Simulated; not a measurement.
**1T-PbClBr bilayer (AA) in a perpendicular field**

Aim: how the 1T-PbClBr bilayer (AA) screens a field along its normal, and what the field does to its bands. A positive field points along +c.

Method: plane-wave DFT, PBE-D3(BJ), built-in PAW, in the first sound run; inputs show where later runs differ.

### 1. Starting point

The cell holds 6 atoms: 2 Br, 2 Pb and 2 Cl. Cell: a = 3.500 Å, b = 3.500 Å, c = 49.234 Å, α = 90.0°, β = 90.0°, γ = 120.0°. Regions: layer 1: 1T-PbClBr, 3 atoms (1 Br, 1 Pb and 1 Cl); layer 2: 1T-PbClBr, 3 atoms (1 Br, 1 Pb and 1 Cl). Vacuum lies along c.

### 2. Relaxing the slab

The starting cell is a guess, so the in-plane lattice and the atoms are relaxed first, with the slab cut off from its images along the normal.

The input, input.yaml:

```yaml
crystal:
  lattice:
    - [3.499742, 0.0, 0.0]
    - [-1.749871, 3.0308654787, 0.0]
    - [0.0, 0.0, 49.2336116188]
  atoms:
    - { symbol: Br, position: [0.6666666667, 0.3333333333, 0.4072421125] }
    - { symbol: Pb, position: [0.0, 0.0, 0.4407017039] }
    - { symbol: Cl, position: [0.3333333333, 0.6666666667, 0.4680096595] }
    - { symbol: Br, position: [0.6666666667, 0.3333333333, 0.5319903405] }
    - { symbol: Pb, position: [0.0, 0.0, 0.565449932] }
    - { symbol: Cl, position: [0.3333333333, 0.6666666667, 0.5927578875] }
  periodic: [true, true, false]
kpoints:
  mp_grid: { grid: [12, 12, 1] }
hamiltonian:
  xc: pbe
  dispersion: d3bj
scf:
  occupations: { method: fermi_dirac, width: 0.05 }
  convergence: { dr2_threshold: 1.0e-09 }
relax:
  f_tol: 0.004
  max_steps: 90
  cell: {}
output:
  write_potential: true
  write_density: true
  volumetric_format: npy
```

On the command line:

```
> dft run input.yaml --threads 4 --pin off --max-ram 6144MiB --backend cpu --events-out ev --progress --plain --runs-dir out
```

Numbers of over 12 decimals in the logs are rounded to 6 here.

The program printed:

```text
Warning: relax.cell: scf.convergence.dr2_threshold = 1e-9 eV is looser than the 1.63891844149e-10 eV advised for a relaxation that steers and ends on the stress (1e-10 eV for each atom of the cell: 6, times the square of relax.cell.stress_2d_tol = 0.05 N/m over 19.1 Å (the atoms' height at the walk's start and 5 Å past either face), 2.613e-2 GPa, over a crystal's default 0.05). What an SCF threshold leaves in a stress goes as its square root, and in the free energy as the threshold itself, and one threshold admits the most on a small cell: [figures from the program's tests cut] Set scf.convergence.dr2_threshold to 1.63891844149e-10 eV or tighter. [rest of the remark cut]
Engine: dft, x86_64-unknown-linux-gnu
Pseudopotentials: kind: paw
Pseudopotential: Br, paw, valence charge 7, recommended cutoff 420 eV (normal), Br.paw
Pseudopotential: Pb, paw, valence charge 14, recommended cutoff 420 eV (normal), Pb.paw
Pseudopotential: Cl, paw, valence charge 7, recommended cutoff 420 eV (normal), Cl.paw
Functional definition: PBE
  parameter kappa = 0.804
  parameter beta = 0.066725
  exchange = pbe_x(kappa = kappa, mu = beta*pi^2/3)
  correlation = pbe_c(beta = beta)
Crystal: 6 atoms, lattice volume = 522.233 Å³
Basis set: ecut = 420 eV, 10179 PW (Γ), exchange–correlation on 48×48×720 points (8 copies of the dense FFT grid, shifted against one another)
Bands: 34, of which v1, the nominal top of the filled ones, is band 28 counted from 1 (27 counted from 0)
Symmetry: 6 space group operations
Space group: P3m1 (ITA 156), of the structure as read, at distance tolerance 8.1e-5 Å
k-points: 19 of 144 (time reversal used)
Non-local potential: Br, projectors of the file, l = 0: 2, l = 1: 2, l = 2: 2
Non-local potential: Pb, projectors of the file, l = 0: 2, l = 1: 2, l = 2: 2, l = 3: 2
Non-local potential: Cl, projectors of the file, l = 0: 2, l = 1: 2, l = 2: 2
PAW form: soft (Blöchl's): semilocal exchange-correlation on the pseudo side does not see the compensation charge
PAW one-centre angular grid: Br, 110 points (default); XC on 64 Gauss nodes
PAW one-centre angular grid: Pb, 590 points (default); XC on 64 Gauss nodes
PAW one-centre angular grid: Cl, 110 points (default); XC on 64 Gauss nodes
Initial density: superposition of atomic densities (neutral atoms: chi_scale 0, normalization atom), corrected by the library's trained network
Initial wavefunctions: pseudopotential atomic-orbital guess
Functional: x = pbe(κ = 0.804, μ = 0.219515), c = pbe(β = 0.066725)
SCF iter   1: F=—  HF=-31536.548643 eV  |F-HF|=—  |Δ(HF+E_count)|=         —  Δρ=1.99e-3  dr2=4.66e-2  ethr=1.77e-3  ⟨swp⟩=22.6  Hψ=6595  notcnv=0  defer=1
preconditioner: auto → Resta (q_TF=auto, 1.881 Å⁻¹)  ε∞=1.6  [insulator: Δε(μ)=1.986 eV  Ē_g=15.212 eV  σ=0.050 eV  W_gap=1.00  n_scr=28 (ndim 8)  ℏωp=12.2 eV  f_vac=0.739  D(μ)=0.00/eV (n_scr^D=0)  ε∞_Penn≈1.6  vacuum switching on, ρ_ref=1.7e-2 e/Å³]
SCF iter   2: F=—  HF=-31536.540676 eV  |F-HF|=—  |Δ(HF+E_count)|=   7.97e-3  Δρ=1.26e-3  dr2=3.92e-2  ethr=8.33e-5  ⟨swp⟩=4.6  Hψ=2014  notcnv=0  defer=29
SCF iter   3: F=—  HF=-31536.538597 eV  |F-HF|=—  |Δ(HF+E_count)|=   2.08e-3  Δρ=9.38e-4  dr2=1.87e-2  ethr=7.00e-5  ⟨swp⟩=4.1  Hψ=1461  notcnv=0  defer=28
SCF iter   4: F=—  HF=-31536.536941 eV  |F-HF|=—  |Δ(HF+E_count)|=   1.66e-3  Δρ=4.42e-4  dr2=2.30e-3  ethr=3.34e-5  ⟨swp⟩=2.4  Hψ=985  notcnv=0  defer=26
SCF iter   5: F=—  HF=-31536.536997 eV  |F-HF|=—  |Δ(HF+E_count)|=   5.66e-5  Δρ=1.37e-4  dr2=3.13e-4  ethr=4.11e-6  ⟨swp⟩=3.1  Hψ=1278  notcnv=0  defer=26
SCF iter   6: F=—  HF=-31536.537025 eV  |F-HF|=—  |Δ(HF+E_count)|=   2.81e-5  Δρ=6.40e-5  dr2=6.69e-5  ethr=5.59e-7  ⟨swp⟩=3.4  Hψ=1323  notcnv=0  defer=26
SCF iter   7: F=—  HF=-31536.537034 eV  |F-HF|=—  |Δ(HF+E_count)|=   8.64e-6  Δρ=3.10e-5  dr2=7.08e-6  ethr=1.19e-7  ⟨swp⟩=2.8  Hψ=1057  notcnv=0  defer=26
SCF iter   8: F=—  HF=-31536.537041 eV  |F-HF|=—  |Δ(HF+E_count)|=   6.66e-6  Δρ=7.28e-6  dr2=3.32e-7  ethr=1.26e-8  ⟨swp⟩=3.2  Hψ=1434  notcnv=0  defer=26
SCF iter   9: F=—  HF=-31536.537088 eV  |F-HF|=—  |Δ(HF+E_count)|=   4.70e-5  Δρ=2.47e-6  dr2=5.79e-8  ethr=5.92e-10  ⟨swp⟩=3.3  Hψ=1480  notcnv=0  defer=26
SCF iter  10: F=—  HF=-31536.537088 eV  |F-HF|=—  |Δ(HF+E_count)|=   2.46e-8  Δρ=5.93e-7  dr2=4.94e-9  ethr=1.03e-10  ⟨swp⟩=3.6  Hψ=1434  notcnv=0  defer=26
SCF iter  11: F=-31536.537088 eV  HF=-31536.537088 eV  |F-HF|=2.18e-10  |Δ(HF+E_count)|=  4.58e-10  Δρ=1.85e-7  dr2=3.90e-10  ethr=1.79e-12  ⟨swp⟩=14.0  Hψ=6542  notcnv=0
SCF 1 converged in 11 iterations: F = -31536.537088 eV  dr2 = 3.90e-10
  greatest PAW one-centre occupation: 0.985 electrons in one spin orbital (limit 2), on the Pb atom at site 4 (counted from 0), in its partial waves of l = 2
relax step   1: F+E_penalty+E_count = -31536.53708765 eV  Δ(F+E_penalty+E_count) = +0.000e0 eV  max|allowed force component| = 6.775e0 eV/Å  Δτ_max = 0.0000 Å  P = +64.996 N/m  Ω = 522.233 Å³  fix = [c, alpha, beta]  reactions: c +0.000 N/m  (11 SCF iters, accepted)
Crystal: 6 atoms, lattice volume = 545.341 Å³
Basis set: ecut = 420 eV, 10515 PW (Γ), exchange–correlation on 48×48×720 points (8 copies of the dense FFT grid, shifted against one another)
Initial density: handed on by an earlier stage of this run
Initial wavefunctions: those handed on with the density
iter 1 solved again at ethr=5.44e-4 eV; its pass at ethr=3.10e-3 eV (dr2=3.04e-1 eV) is discarded
SCF iter   1: F=—  HF=-31541.565256 eV  |F-HF|=—  |Δ(HF+E_count)|=         —  Δρ=4.04e-3  dr2=3.01e-1  ethr=5.44e-4  ⟨swp⟩=2.1  Hψ=5519  notcnv=0
preconditioner: auto → Resta (q_TF=auto, 1.867 Å⁻¹)  ε∞=1.7  [insulator: Δε(μ)=2.319 eV  Ē_g=14.400 eV  σ=0.050 eV  W_gap=1.00  n_scr=28 (ndim 8)  ℏωp=11.9 eV  f_vac=0.732  D(μ)=0.00/eV (n_scr^D=0)  ε∞_Penn≈1.7  vacuum switching on, ρ_ref=1.5e-2 e/Å³]
SCF iter   2: F=—  HF=-31541.501282 eV  |F-HF|=—  |Δ(HF+E_count)|=   6.40e-2  Δρ=1.73e-3  dr2=6.19e-2  ethr=5.37e-4  ⟨swp⟩=4.5  Hψ=1411  notcnv=0  defer=1
SCF iter   3: F=—  HF=-31541.497208 eV  |F-HF|=—  |Δ(HF+E_count)|=   4.07e-3  Δρ=1.14e-3  dr2=3.34e-2  ethr=1.11e-4  ⟨swp⟩=4.1  Hψ=1366  notcnv=0  defer=31
SCF iter   4: F=—  HF=-31541.493831 eV  |F-HF|=—  |Δ(HF+E_count)|=   3.38e-3  Δρ=6.61e-4  dr2=1.58e-3  ethr=5.96e-5  ⟨swp⟩=3.5  Hψ=957  notcnv=0  defer=30
SCF iter   5: F=—  HF=-31541.494423 eV  |F-HF|=—  |Δ(HF+E_count)|=   5.93e-4  Δρ=2.35e-4  dr2=5.02e-4  ethr=2.82e-6  ⟨swp⟩=3.4  Hψ=1560  notcnv=0  defer=26
SCF iter   6: F=—  HF=-31541.494513 eV  |F-HF|=—  |Δ(HF+E_count)|=   8.91e-5  Δρ=1.14e-4  dr2=3.89e-4  ethr=8.96e-7  ⟨swp⟩=3.5  Hψ=1374  notcnv=0  defer=24
[...]
relax step   7: F+E_penalty+E_count = -31545.38634895 eV  Δ(F+E_penalty+E_count) = -1.001e-3 eV  max|allowed force component| = 3.093e-2 eV/Å  Δτ_max = 0.0062 Å  P = -0.079 N/m  Ω = 760.545 Å³  energy of the carried Pulay correction = -7.559e-3 eV  fix = [c, alpha, beta]  reactions: c -0.000 N/m  (8 SCF iters, accepted)
relax step   8: F+E_penalty+E_count = -31545.38659795 eV  Δ(F+E_penalty+E_count) = -2.490e-4 eV  max|allowed force component| = 1.246e-3 eV/Å  Δτ_max = 0.0063 Å  P = -0.001 N/m  Ω = 760.969 Å³  energy of the carried Pulay correction = -7.570e-3 eV  fix = [c, alpha, beta]  reactions: c -0.000 N/m  (8 SCF iters, accepted)
relax step   9: F+E_penalty+E_count = -31545.48701094 eV  Δ(F+E_penalty+E_count) = -1.004e-1 eV  max|allowed force component| = 1.766e-3 eV/Å  Δτ_max = 0.0000 Å  P = +1.517 N/m  Ω = 760.969 Å³  fix = [c, alpha, beta]  reactions: c +0.000 N/m  stress off target by 1.52e0 N/m on what of the cell is left free  SCF on the basis re-selected at this cell (its energy is not comparable with the rows above)  (9 SCF iters)
relax step  10: F+E_penalty+E_count = -31545.52227644 eV  Δ(F+E_penalty+E_count) = -3.527e-2 eV  max|allowed force component| = 7.419e-3 eV/Å  Δτ_max = 0.0776 Å  P = +0.750 N/m  Ω = 785.437 Å³  energy of the carried Pulay correction = -4.800e-4 eV  fix = [c, alpha, beta]  reactions: c +0.000 N/m  (10 SCF iters, accepted)
relax step  11: F+E_penalty+E_count = -31545.53635006 eV  Δ(F+E_penalty+E_count) = -1.407e-2 eV  max|allowed force component| = 3.467e-2 eV/Å  Δτ_max = 0.1094 Å  P = +0.060 N/m  Ω = 815.303 Å³  energy of the carried Pulay correction = -1.087e-3 eV  fix = [c, alpha, beta]  reactions: c +0.000 N/m  (10 SCF iters, accepted)
relax step  12: F+E_penalty+E_count = -31545.53712936 eV  Δ(F+E_penalty+E_count) = -7.793e-4 eV  max|allowed force component| = 7.561e-3 eV/Å  Δτ_max = 0.0206 Å  P = -0.022 N/m  Ω = 815.879 Å³  energy of the carried Pulay correction = -1.099e-3 eV  fix = [c, alpha, beta]  reactions: c -0.000 N/m  (9 SCF iters, accepted)
relax step  13: F+E_penalty+E_count = -31545.53736276 eV  Δ(F+E_penalty+E_count) = -2.334e-4 eV  max|allowed force component| = 2.481e-3 eV/Å  Δτ_max = 0.0143 Å  P = -0.000 N/m  Ω = 815.812 Å³  energy of the carried Pulay correction = -1.097e-3 eV  fix = [c, alpha, beta]  reactions: c -0.000 N/m  (8 SCF iters, accepted)
relax step  14: F+E_penalty+E_count = -31545.53739656 eV  Δ(F+E_penalty+E_count) = -3.379e-5 eV  max|allowed force component| = 3.717e-4 eV/Å  Δτ_max = 0.0118 Å  P = +0.001 N/m  Ω = 816.376 Å³  energy of the carried Pulay correction = -1.109e-3 eV  fix = [c, alpha, beta]  reactions: c +0.000 N/m  (7 SCF iters, accepted)
iter 1 solved again at ethr=2.04e-7 eV; its pass at ethr=3.10e-3 eV (dr2=1.14e-4 eV) is discarded
SCF iter   1: F=—  HF=-31545.538074 eV  |F-HF|=—  |Δ(HF+E_count)|=         —  Δρ=3.58e-5  dr2=1.92e-6  ethr=2.04e-7  ⟨swp⟩=6.1  Hψ=7430  notcnv=0
preconditioner: auto → Resta (q_TF=auto, 1.746 Å⁻¹)  ε∞=1.5  [insulator: Δε(μ)=2.775 eV  Ē_g=13.145 eV  σ=0.050 eV  W_gap=1.00  n_scr=80 (ndim 8)  ℏωp=9.7 eV  f_vac=0.744  D(μ)=0.00/eV (n_scr^D=0)  ε∞_Penn≈1.5  vacuum switching on, ρ_ref=1.3e-2 e/Å³]
SCF iter   2: F=—  HF=-31545.538339 eV  |F-HF|=—  |Δ(HF+E_count)|=   2.65e-4  Δρ=1.69e-5  dr2=3.50e-7  ethr=3.42e-9  ⟨swp⟩=2.7  Hψ=1414  notcnv=0
SCF iter   3: F=—  HF=-31545.538382 eV  |F-HF|=—  |Δ(HF+E_count)|=   4.28e-5  Δρ=3.11e-6  dr2=2.05e-8  ethr=6.26e-10  ⟨swp⟩=2.9  Hψ=1327  notcnv=0
SCF iter   4: F=—  HF=-31545.538385 eV  |F-HF|=—  |Δ(HF+E_count)|=   3.44e-6  Δρ=5.66e-7  dr2=5.99e-9  ethr=3.67e-11  ⟨swp⟩=3.1  Hψ=1341  notcnv=0
SCF iter   5: F=-31545.538385 eV  HF=-31545.538385 eV  |F-HF|=2.10e-9  |Δ(HF+E_count)|=   8.23e-8  Δρ=1.72e-7  dr2=7.67e-10  ethr=1.79e-12  ⟨swp⟩=12.3  Hψ=6077  notcnv=0
SCF 15 converged in 5 iterations: F = -31545.538385 eV  dr2 = 7.67e-10
relax step  15: F+E_penalty+E_count = -31545.53838515 eV  Δ(F+E_penalty+E_count) = -9.886e-4 eV  max|allowed force component| = 4.182e-4 eV/Å  Δτ_max = 0.0000 Å  P = -0.003 N/m  Ω = 816.376 Å³  fix = [c, alpha, beta]  reactions: c -0.000 N/m  stress off target by 3.27e-3 N/m on what of the cell is left free  SCF on the basis re-selected at this cell (its energy is not comparable with the rows above)  (5 SCF iters)
basis re-selected at this cell: Δ(F+E_penalty+E_count) = -9.886e-4 eV, ΔP = -0.004 N/m vs the last step (what re-selecting the basis moved, of the pressure what is left beyond the Pulay correction that the steps carried, after the strain that the cell walked since its last selection, with what the two solves' SCF thresholds leave and, on support functions, any second-order correction that the steps lacked; it is no m [...]
WARN: The output density's exchange-correlation potential varies sharply where the density is thin. Do not read a vacuum level from v_tot or v_xc, or from such a field of the output density. On a cell that repeats whose density bears no net charge and no dipole along the vacuum's axis use v_es (v_loc + v_h of the components); under efield.dipole_correction with no amplitude use v_es + v_field, which holds any externa [...]
SCF converged after 5 iterations
Free energy (F): -31545.538385 eV
Harris-Foulkes:  -31545.538385 eV  (|F-HF|=2.10e-9)
Internal energy: -31545.538385 eV  (E = F + TS)
E sigma→0 (E₀):  -31545.538385 eV
Fermi energy:    -5.606922 eV
--- Per-component energies (eV) ---
  E_band       = -876.726649
  E_kinetic    = 1159.110432
  E_local      = -150261.575277  (includes V_loc(G=0)·N_el)
  E_nonlocal   = 897.464809
  E_hartree    = 74358.770210
  E_xc         = -1184.830872
  E_vxc        = -715.257449  (∫ρ·V_xc dr)
  E_paw        = -26615.863547  (= ΣΔE_a)
  E_vpaw       = -674.014037  (= ΣTr[D̂ρ^β])
  E_aug_tail   = 0.000273  (compensation charges beyond the density's cutoff)
  E_ewald      = 70102.543907
  E_disp       = -1.158320  (pairwise vdW)
  E_smearing   = -0.000000  (= −TS)
  E_closure    = 0.000000  (closes the sum)
  Σ components = -31545.538385   (vs F -31545.538385, Δ=0.00e0)
--- Forces (eV/Å), atoms counted from 1 ---
  atom   1  Br     0.00000000     0.00000000     0.00019462
  atom   2  Pb     0.00000000     0.00000000    -0.00007113
  atom   3  Cl     0.00000000    -0.00000000    -0.00041810
  atom   4  Br    -0.00000000     0.00000000     0.00033373
  atom   5  Pb    -0.00000000     0.00000000     0.00003580
  atom   6  Cl     0.00000000    -0.00000000    -0.00007418
  max |Σ_I F_I| component: 7.45e-7 eV/Å
--- 2D stress c σ (N/m, compression-positive) ---
       -0.003274       0.000000      -0.000000
        0.000000      -0.003274       0.000000
       -0.000000       0.000000      -0.000000
  P = ½ c Tr σ = -0.0033 N/m
--- Band table (eV; the first three rows and the last of 19) ---
  k-point 0: bands = [... 24 lower, -7.9574, -7.9574, -7.7444, -7.2934, -4.2733, -4.1006, -2.6024, -2.6024, ... 2 higher]
  k-point 1: bands = [... 24 lower, -7.9715, -7.9589, -7.5784, -7.2835, -4.0935, -3.9404, -2.6851, -2.6085, ... 2 higher]
  k-point 2: bands = [... 24 lower, -7.9664, -7.9437, -7.3808, -7.2696, -3.7375, -3.5815, -2.8515, -2.6227, ... 2 higher]
  k-point 18: bands = [... 24 lower, -8.0511, -7.9521, -7.2881, -7.0489, -2.5318, -2.3734, -2.2258, -2.1581, ... 2 higher]
--- Relaxed structure (13 steps of the walk, 13 accepted, 2 SCFs on fresh bases) ---
  F+E_penalty+E_count = -31545.53838515 eV   max|allowed force component| = 4.182e-4 eV/Å   (the final SCF, on the basis selected at the relaxed cell)
  cell:  # Å, volume = 816.3759 Å³
    - [4.375714, 0, 0]
    - [-2.187857, 3.789480, 0]
    - [0, 0, 49.2336116188]
  atoms:
    - { symbol: Br, position: [0.666667, 0.333333, 0.406635] }
    - { symbol: Pb, position: [0, 0, 0.441585] }
    - { symbol: Cl, position: [0.333333, 0.666667, 0.471378] }
    - { symbol: Br, position: [0.666667, 0.333333, 0.528968] }
    - { symbol: Pb, position: [0, 0, 0.563769] }
    - { symbol: Cl, position: [0.333333, 0.666667, 0.593817] }
```

Run time: 1.7 min. Hardware: 4 threads of AMD EPYC 9R14 (Zen 4), shared host; peak memory 1.4 GiB.

The steps of the relaxation:

```
step  energy less that of the first step (eV)  largest force component (eV/Å)  volume (Å³)
   1                                   0.0000                          6.7747       522.23
   2                                  -4.9574                          3.7098       545.34
   3                                  -7.3489                          1.3041       586.93
   4                                  -8.3032                          0.4194       642.96
   5                                  -8.7227                          0.0573       700.67
   6                                  -8.8483                          0.0648       761.51
   7                                  -8.8493                          0.0309       760.55
   8                                  -8.8495                          0.0012       760.97
  9*                                  -8.9499                          0.0018       760.97
  10                                  -8.9852                          0.0074       785.44
  11                                  -8.9993                          0.0347       815.30
  12                                  -9.0000                          0.0076       815.88
  13                                  -9.0003                          0.0025       815.81
  14                                  -9.0003                          0.0004       816.38
 15*                                  -9.0013                          0.0004       816.38
```

Relaxation steps marked * repeat the geometry before them on a plane-wave basis chosen anew for their cell, so energy and pressure can jump there.

Forces are held to the 6 operations that the run works with; a distortion that breaks them can't arise in this run.

```
cell as run  before  after   change
      a (Å)   3.500  4.376  +25.0 %
      b (Å)   3.500  4.376  +25.0 %
```

The atoms that moved most (Å, along periodic axes as changes of fractional coordinates times the final cell, across vacuum about the mean position):

```
atom     dx     dy      dz  length
 Cl3  0.000  0.000   0.166   0.166
 Br4  0.000  0.000  -0.149   0.149
 Pb5  0.000  0.000  -0.083   0.083
 Cl6  0.000  0.000   0.052   0.052
 Pb2  0.000  0.000   0.043   0.043
 Br1  0.000  0.000  -0.030   0.030
```

Final coordinates:

```xyz
6
Lattice="4.3757 0.0000 0.0000 -2.1879 3.7895 0.0000 0.0000 0.0000 49.2336" Properties=species:S:1:pos:R:3
Br    2.1879    1.2632   20.0201
Pb    0.0000    0.0000   21.7408
Cl    0.0000    2.5263   23.2076
Br    2.1879    1.2632   26.0430
Pb    0.0000    0.0000   27.7564
Cl    0.0000    2.5263   29.2357
```

Numbers from this step:

```yaml
gap_on_the_k_mesh: 2.776 eV
```

The lattice constant a goes from 3.500 to 4.376 Å.

[end of part 1 of 4]

[Logs are printed without paths, hosts, clocks, repeated set-up lines and the standing remarks that a program may print on its own settings, such as how far it seeks lower states.]

[Hosts, paths, dates, database ids (printed as entryN), source tags and the programs' standing remarks are cut or masked in the printed files.]

[Maps of the electrostatic potential energy from the program leave out the sawtooth potential of an applied field or a dipole correction, so their vacuum need not be flat; planar profiles and work functions include it.]
